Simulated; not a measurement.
## 1T-ZrS2 bilayer, AA: dipole of the cell against applied field, fitted and tested on a withheld row

System: 1T-ZrS2 bilayer, AA, 4 S and 2 Zr in the cell. Cell as run: a = 3.641, b = 3.641, c = 26.669 Å, angles 90.0, 90.0, 120.0°, 6 atoms. From the study “1T-ZrS2 bilayer (AA) in a perpendicular field”.

Method: plane-wave DFT, PBE-D3(BJ), built-in PAW; response to a field along the normal, atoms held. The program's warnings: xc potential rough in thin density. Semilocal functionals give gaps that are too small, and excitons are not included. Spin-orbit coupling is left out.

Results; the value marked ? is withheld:

| applied field (V/Å) | dipole of the cell (e·Å) |
| --- | --- |
| -0.4 | -0.2431 |
| -0.3 | -0.1823 |
| -0.2 | -0.1215 |
| -0.1 | -0.0607 |
| -0.05 | -0.0304 |
| 0 | 0.0000 |
| 0.05 | 0.0304 |
| 0.1 | 0.0607 |
| 0.2 | ? |
| 0.3 | 0.1823 |
| 0.4 | 0.2431 |

**Question.** Fit the rows given and predict the dipole of the cell at applied field = 0.2 V/Å.

**Law.** In a weak field the induced dipole is proportional to the field, so the points should lie on a straight line whose intercept is the permanent dipole. In symbols, p = c0 + c1 F, with dipole of the cell in e·Å.

**Fit.** Least squares on 10 rows: the means are -0.02 for F and -0.01215 for the value; the sums about the means are Sxx = 0.561 and Sxy = 0.34091. So c1 = Sxy/Sxx = 0.607683 and c0 = -0.01215 − c1 × (-0.02) = 3.6542e-6.

```
applied field (V/Å)  computed       fit  computed − fit
               -0.4   -0.2431  -0.24307        -0.00003
               -0.3   -0.1823  -0.18230         0.00000
               -0.2   -0.1215  -0.12153         0.00003
               -0.1   -0.0607  -0.06076         0.00006
              -0.05   -0.0304  -0.03038        -0.00002
                  0    0.0000   0.00000         0.00000
               0.05    0.0304   0.03039         0.00001
                0.1    0.0607   0.06077        -0.00007
                0.3    0.1823   0.18231        -0.00001
                0.4    0.2431   0.24308         0.00002
```

The slope, 0.608 e Å²/V, is the response of the cell; times 14.40 eV Å it is a polarisability volume α of 8.75 Å³. Over the cell's area of 11.48 Å², 4πα/A = 9.58 Å, which in a slab model is d (1 − 1/ε).

**Prediction.** At applied field = 0.2 V/Å the law predicts 0.12154 e·Å. The computed value is 0.1215 e·Å, within one unit of its last digit of the prediction. The row lies between fitted rows, so this is an interpolation. The miss is of the size of the rounding of the printed values.

Wall times in the study that this comes from, which may hold more runs than are used here (PBE-D3(BJ), ZrS2, 6 atoms, k-mesh 18×18×1, cutoff 420 eV), all on 4 threads of Arm Neoverse V1, shared host:

| run | runs | wall time |
| --- | --- | --- |
| SCF, bands and DOS | 1 | 16 s |
| SCF and bands | 10 | 17 to 18 s each |

[Logs are printed without paths, hosts, clocks, repeated set-up lines and the standing remarks that a program may print on its own settings, such as how far it seeks lower states.]

[Hosts, paths, dates, database ids (printed as entryN), source tags and the programs' standing remarks are cut or masked in the printed files.]

[Maps of the electrostatic potential energy from the program leave out the sawtooth potential of an applied field or a dipole correction, so their vacuum need not be flat; planar profiles and work functions include it.]
